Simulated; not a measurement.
# From PBE to G0W0: WS2/WS2/WS2 (multilayer of trigonal-prismatic sheets), part 3 of 3

How far does one-shot GW move the PBE gap of WS2/WS2/WS2 (multilayer of trigonal-prismatic sheets)?

PBE, then G0W0 on it, plane waves, PAW. Known limits of the many-body steps: not at the basis limit; coarse mesh for a sheet; no spin-orbit coupling.

So far. Step 3 (Bands along the symmetry lines): The gap is indirect, with the least direct gap 0.72 eV higher. Step 4 (The quasiparticle correction): The gap on the mesh goes from 1.24 eV to 1.72 eV, a correction of +0.49 eV. Between the two edge states, bare exchange in place of the xc potential would open the gap by 4.72 eV, and correlation takes back 4.24 eV. The start differs from the 1.13 eV found before because this mesh misses an edge.

## 5. What spin-orbit coupling does to the gap

Spin-orbit coupling can split or shift the edges; a non-collinear run measures by how much.

This step: DFT, PBE with spin-orbit coupling, plane waves, PAW.

Contents of input.yaml:

```yaml
crystal:
  lattice:
    - [3.1558784816, 0.0, 0.0]
    - [-1.5779392408, 2.7330709363, 0.0]
    - [0.0, 0.0, 53.8]
  atoms:
    - { symbol: W, position: [0.3333333333, 0.6666666667, 0.3870100169] }
    - { symbol: S, position: [0.6666666667, 0.3333333333, 0.4162776184] }
    - { symbol: S, position: [0.6666666667, 0.3333333333, 0.3577055322] }
    - { symbol: W, position: [0.6666666667, 0.3333333333, 0.5] }
    - { symbol: S, position: [0.3333333333, 0.6666666667, 0.5292536339] }
    - { symbol: S, position: [0.3333333333, 0.6666666667, 0.4707463661] }
    - { symbol: W, position: [0.3333333333, 0.6666666667, 0.6129899831] }
    - { symbol: S, position: [0.6666666667, 0.3333333333, 0.6422944678] }
    - { symbol: S, position: [0.6666666667, 0.3333333333, 0.5837223816] }
  periodic: [true, true, false]
kpoints:
  mp_grid: { grid: [9, 9, 1] }
  band_path:
    path:
      - [0.0, 0.0, 0.0]
      - [0.5, 0.0, 0.0]
      - [0.3333333333, 0.3333333333, 0.0]
      - [0.1666666667, 0.1666666667, 0.0]
    npoints: 1
hamiltonian:
  xc: pbe
scf:
  occupations: { method: fermi_dirac, width: 0.02 }
  n_extra_bands: 14
magnetization:
  noncollinear: true
  spin_orbit: true
output:
  eigenvalues: true
  forces: true
  stress: true
  write_density: true
  write_potential: true
  elf: true
  volumetric_format: npy
```

Started as:

```
dft run input.yaml --threads 3 --pin off --max-ram 92160MiB --backend cuda --events-out ev --progress --plain --runs-dir out --devices 1 --max-vram 13GiB
```

Numbers of over 12 decimals in the logs are rounded to 6 here.

Log:

```text
[...]
GPUs: using 1 of 1 available (devices: 1).
[...]
non-collinear run that drives no moment, with spin-orbit: no starting moment large enough to seed its density (crystal.atoms[].spin), no starting occupations that ask for one, no magnetisation constraint and no magnetic field, so the semilocal B_xc is pinned to zero
[...]
GPU FFT provider: cuFFT
GPU libraries: cuBLAS 13.8.2, cuFFT 12.4.0, cuSOLVER 12.3.4
Crystal: 9 atoms, lattice volume = 464.038 Å³
Basis set: ecut = 420 eV, 8963 PW (Γ), exchange–correlation on 48×48×720 points (8 copies of the dense FFT grid, shifted against one another)
Bands: 92, of which v1, the nominal top of the filled ones, is band 78 counted from 1 (77 counted from 0)
Symmetry: 12 space group operations + 12 with time reversal
[...]
k-points: 12 of 81 (time reversal used)
Projection manifold: j_resolved (fully-relativistic pseudo-atomic orbitals)
[...]
GPU buffer pool allocated for 207360 grid points (all kernels)
[...]
SCF iter   1: F=—  HF=-36649.097437 eV  |F-HF|=—  |Δ(HF+E_count)|=         —  Δρ=2.73e-2  dr2=3.77e0  dr2_m=0.00e0 (ungated)  ethr=3.10e-3  |M|=0.00e0 ∫|m|=0.00e0 μB  |m|>n=0.0e0 m-floor=0.0e0 τ_xc=0.0e0  β_m=0.30  ⟨swp⟩=11.5  Hψ=7852  notcnv=0
[...]
spin=Noncollinear: Resta preconditioning applied to the charge; magnetization (m_x, m_y, m_z) channels mix plain (no charge-response kernel on spin).
[...]
site 5: m = (+0.0000, +0.0000, +0.0000) μB, |m| = 0.0000 μB  (R = 0.99 Å)
  site 6: m = (+0.0000, +0.0000, +0.0000) μB, |m| = 0.0000 μB  (R = 0.99 Å)
  site 7: m = (+0.0000, +0.0000, +0.0000) μB, |m| = 0.0000 μB  (R = 0.99 Å)
  site 8: m = (+0.0000, +0.0000, +0.0000) μB, |m| = 0.0000 μB  (R = 0.99 Å)
Free energy (F): -36647.961440 eV
[...]
Internal energy: -36647.961440 eV  (E = F + TS)
E sigma→0 (E₀):  -36647.961440 eV
Fermi energy:    -4.547992 eV
[...]
--- Forces (eV/Å), atoms counted from 1 ---
  atom   1  W     -0.00000000     0.00000000    -0.08932341
  atom   2  S     -0.00000000    -0.00000000    -0.02021302
  atom   3  S      0.00000000    -0.00000000    -0.11667462
  atom   4  W     -0.00000000    -0.00000000    -0.00000000
  atom   5  S      0.00000000     0.00000000    -0.00179639
  atom   6  S      0.00000000     0.00000000     0.00179639
  atom   7  W     -0.00000000     0.00000000     0.08932341
  atom   8  S     -0.00000000    -0.00000000     0.11667462
  atom   9  S      0.00000000    -0.00000000     0.02021302
  max |Σ_I F_I| component: 1.39e-17 eV/Å
--- 2D stress c σ (N/m, compression-positive) ---
        6.693843       0.000000       0.000000
       -0.000000       6.693843       0.000000
        0.000000       0.000000       0.000000
  P = ½ c Tr σ = 6.6938 N/m
--- Band table (eV; the first three rows and the last of 12) ---
  k-point 0: bands = [... 74 lower, -5.4809, -5.4809, -5.1142, -5.1142, -2.8680, -2.8680, -2.8503, -2.8503, ... 10 higher]
  k-point 1: bands = [... 74 lower, -5.6917, -5.6917, -5.4842, -5.4842, -3.1589, -3.1589, -3.1028, -3.1028, ... 10 higher]
  k-point 2: bands = [... 74 lower, -6.3751, -6.3751, -6.3624, -6.3624, -3.6662, -3.6662, -3.4277, -3.4277, ... 10 higher]
  k-point 11: bands = [... 74 lower, -5.9035, -5.4876, -5.4859, -5.4616, -3.8185, -3.8046, -3.7985, -3.7755, ... 10 higher]
[key lines of the parts left out:]
SCF converged after 11 iterations
Magnetization: |M| = 0.0000 μB,  M = (+0.0000, +0.0000, +0.0000) μB
```

The job ended after 11 s (1 × NVIDIA H100 80GB HBM3 (shared by 6 runs) with 3 threads of AMD EPYC 7R13 (Zen 3), shared host; peak memory 1.5 GiB).

Numbers from this step:

```yaml
gap: 1.079 eV
valence_top_at: Γ
conduction_bottom_at: k = (0.167, 0.167, 0.000)
least_direct_gap: 1.643 eV
cell_height: 53.80 Å
thickness_between_outer_atoms: 15.31 Å
ionisation_potential_top_face: 5.114 eV
electron_affinity_top_face: 4.035 eV
```

The gap stands −0.06 eV against PBE.

With spin-orbit coupling the PBE gap goes from 1.134 eV to 1.079 eV, a change of −0.055 eV, read at the same corners and edge points and on the mesh. Added to the G0W0 gap, 1.621 eV (1.722 eV on the mesh, less 0.102 eV for edges off it), it gives 1.565 eV.

## 6. Summary of results

| Item | Value |
| --- | --- |
| PBE gap | 1.13 eV, indirect |
| G0W0 gap on the mesh | 1.72 eV, from k = Γ to k = (0.111, 0.222, 0.000) |
| G0W0 gap over the zone (rigid shift) | 1.62 eV |
| with the spin-orbit change | 1.57 eV |
| GW settings | 9×9×1 mesh, 617 empty bands, screening to 70 eV |
| known limits | not at the basis limit; coarse mesh for a sheet |

G0W0 changes the gap by +0.49 eV, from 1.24 eV to 1.72 eV on the mesh: the valence edge shifts by −0.01 eV and the conduction edge by +0.47 eV on the run's own scale; in a sheet such absolute shifts are far from their band limit. Z is 0.75 and 0.76 at the edges, as usual for well-defined quasiparticles. The GW step took 2.9 min, about 15 times the 12 s of the PBE step. The run is at finite bands, cutoff and mesh; with a second rung (285 bands and 38 eV gave 1.67 eV, 656 bands and 70 eV 1.72 eV), a line in one over the bands estimates the limit at 1.76 eV on this mesh. The mesh in the plane is coarse for a sheet; gap and any exciton binding can still move on denser ones.

[Paths, hosts, dates, memory and timing lines, banners, echoed tables and standing remarks are left out of the program output.]

[Logs are printed without paths, hosts, clocks, repeated set-up lines and the standing remarks that a program may print on its own settings, such as how far it seeks lower states.]

[Runs of the session that timed out or met a known fault of the program may be left out.]

[Cells called generated may have been cut or substituted from an entry of the Crystallography Open Database or the Materials Project.]

[Hosts, paths, dates, database ids (printed as entryN), source tags and the programs' standing remarks are cut or masked in the printed files.]
